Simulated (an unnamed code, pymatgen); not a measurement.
# KScF3: calculated diffraction lines

Space group P4/mmm (no. 123), a = 4.3103 Å, c = 4.3158 Å.

```csv
site,atom,x,y,z
1a,Sc,0,0,0
1d,K,1/2,1/2,1/2
2f,F,1/2,0,0
1b,F,0,0,1/2
```

A made-up structure: cell and coordinates come from a PBE relaxation of a made-up starting structure.

Q: Which lines appear with Cu Kα (mean) X-rays, λ = 1.54184 Å between 5° and 85°, and how strong are they (lines of intensity 0.5 or more; isotropic B of 1.14 Å² (Sc), 1.7 Å² (K) and 1.66 Å² (F))?

| 2θ (°) | d (Å) | I | hkl |
| --- | --- | --- | --- |
| 20.580 | 4.3158 | 9.1 | 001 |
| 20.606 | 4.3103 | 18.0 | 100 |
| 29.284 | 3.0498 | 100.0 | 101 |
| 29.303 | 3.0478 | 49.9 | 110 |
| 36.077 | 2.4896 | 35.4 | 111 |
| 41.863 | 2.1579 | 38.2 | 002 |
| 41.919 | 2.1551 | 76.1 | 200 |
| 47.097 | 1.9296 | 3.1 | 102 |
| 47.135 | 1.9281 | 3.1 | 201 |
| 47.148 | 1.9276 | 3.1 | 210 |
| 51.919 | 1.7612 | 15.5 | 112 |
| 51.954 | 1.7600 | 30.9 | 211 |
| 60.737 | 1.5249 | 35.6 | 202 |
| 60.780 | 1.5239 | 17.8 | 220 |
| 64.859 | 1.4376 | 1.8 | 212 |
| 64.890 | 1.4370 | 0.9 | 221 |
| 68.797 | 1.3646 | 5.5 | 103 |
| 68.877 | 1.3632 | 5.5 | 301 |
| 68.887 | 1.3630 | 5.5 | 310 |
| 72.680 | 1.3010 | 1.5 | 113 |
| 72.759 | 1.2998 | 2.9 | 311 |
| 76.532 | 1.2448 | 13.5 | 222 |
| 83.929 | 1.1529 | 5.5 | 213 |
| 83.976 | 1.1524 | 5.4 | 312 |
| 84.004 | 1.1521 | 5.4 | 321 |

The strongest lines are 101 at 29.28°, 200 at 41.92° and 110 at 29.30°. Calculated with pymatgen: kinematic powder X-ray diffraction, neutral independent atoms without anomalous dispersion, Lorentz-polarisation factor of an unpolarised beam without monochromator.

Intensity goes as |F|² × multiplicity × Lorentz-polarisation factor, with F = Σ f exp(−B s²) × Σ exp 2πi(hx + ky + lz) over the elements, s = sin θ/λ (f in electrons):

| hkl | s (Å⁻¹) | Sc: f·T × phase sum | K: f·T × phase sum | F: f·T × phase sum | abs F | m | LP | I |
| --- | --- | --- | --- | --- | --- | --- | --- | --- |
| 101 | 0.164 | 15.74 × (1.00) | 14.16 × (1.00) | 7.00 × (-1.00) | 22.9 | 8 | 28.5 | 100.0 |
| 111 | 0.201 | 14.42 × (1.00) | 12.75 × (-1.00) | 6.25 × (-3.00) | 17.1 | 8 | 18.1 | 35.4 |
| 001 | 0.116 | 17.52 × (1.00) | 15.91 × (-1.00) | 7.90 × (1.00) | 9.5 | 2 | 59.8 | 9.1 |

For 101, |F| is 45 % of what all atoms in phase would give; for 001 it is 17 %.

Q: Which lines appear with neutrons of λ = 1.494 Å between 0° and 80°, and how strong are they (lines of intensity 1 or more; isotropic B of 0.41 Å² (Sc), 0.54 Å² (K) and 0.61 Å² (F))?

```
2θ (°)   d (Å)      I  hkl
19.935  4.3158   36.9  001
19.960  4.3103   73.5  100
28.356  3.0498   38.8  101
28.375  3.0478   19.4  110
34.921  2.4896   16.3  111
40.507  2.1579   49.2  002
40.561  2.1551   98.2  200
45.552  1.9296   30.0  102
45.589  1.9281   29.9  201
45.601  1.9276   29.9  210
50.194  1.7612   13.3  112
50.228  1.7600   26.6  211
58.664  1.5249  100.0  202
58.705  1.5239   49.9  220
62.565  1.4386    4.3  003
62.614  1.4376   34.2  212
62.644  1.4370   17.1  221
62.654  1.4368    8.5  300
66.380  1.3646    8.3  103
66.456  1.3632    8.3  301
66.466  1.3630    8.3  310
70.086  1.3010    4.3  113
70.161  1.2998    8.6  311
73.753  1.2448   68.6  222
77.264  1.1965   12.3  203
77.309  1.1959   12.3  302
77.344  1.1955   12.3  320
```

The strongest lines are 202 at 58.66°, 200 at 40.56° and 100 at 19.96°. Calculated with pymatgen: kinematic powder neutron diffraction, constant wavelength, bound coherent scattering lengths of natural elements, Lorentz factor 1/(sin² θ cos θ), nuclear scattering alone.

Intensity goes as |F|² × multiplicity × Lorentz factor, with F = Σ b exp(−B s²) × Σ exp 2πi(hx + ky + lz) over the elements, s = sin θ/λ (b in fm):

| hkl | s (Å⁻¹) | Sc: b·T × phase sum | K: b·T × phase sum | F: b·T × phase sum | abs F | m | L | I |
| --- | --- | --- | --- | --- | --- | --- | --- | --- |
| 202 | 0.328 | 11.76 × (1.00) | 3.46 × (1.00) | 5.30 × (3.00) | 31.1 | 8 | 4.8 | 100.0 |
| 111 | 0.201 | 12.09 × (1.00) | 3.59 × (-1.00) | 5.52 × (-3.00) | 8.1 | 8 | 11.6 | 16.3 |
| 110 | 0.164 | 12.16 × (1.00) | 3.62 × (1.00) | 5.56 × (-1.00) | 10.2 | 4 | 17.2 | 19.3 |

For 202, |F| is 100 % of what all atoms in phase would give; for 111 it is 25 %.

Scattering powers: Sc Z = 21, b = 12.29 fm, K Z = 19, b = 3.67 fm and F Z = 9, b = 5.654 fm.

Measured cost of the runs behind these results (KScF3), all on 4 threads of Arm Neoverse V1, shared host:

| program | run | level | atoms | k-mesh | cutoff | wall time |
| --- | --- | --- | --- | --- | --- | --- |
| pymatgen | X-ray powder pattern | – | – | – | – | 1.5 s |
| pymatgen | neutron powder pattern | – | – | – | – | 1.5 s |
| unnamed code | cell relaxation | PBE | 5 | 7×7×6 | 420 eV | 11 s |

[Logs are printed without paths, hosts, clocks, repeated set-up lines and the standing remarks that a program may print on its own settings, such as how far it seeks lower states.]

[A formula made up here can match a known compound.]
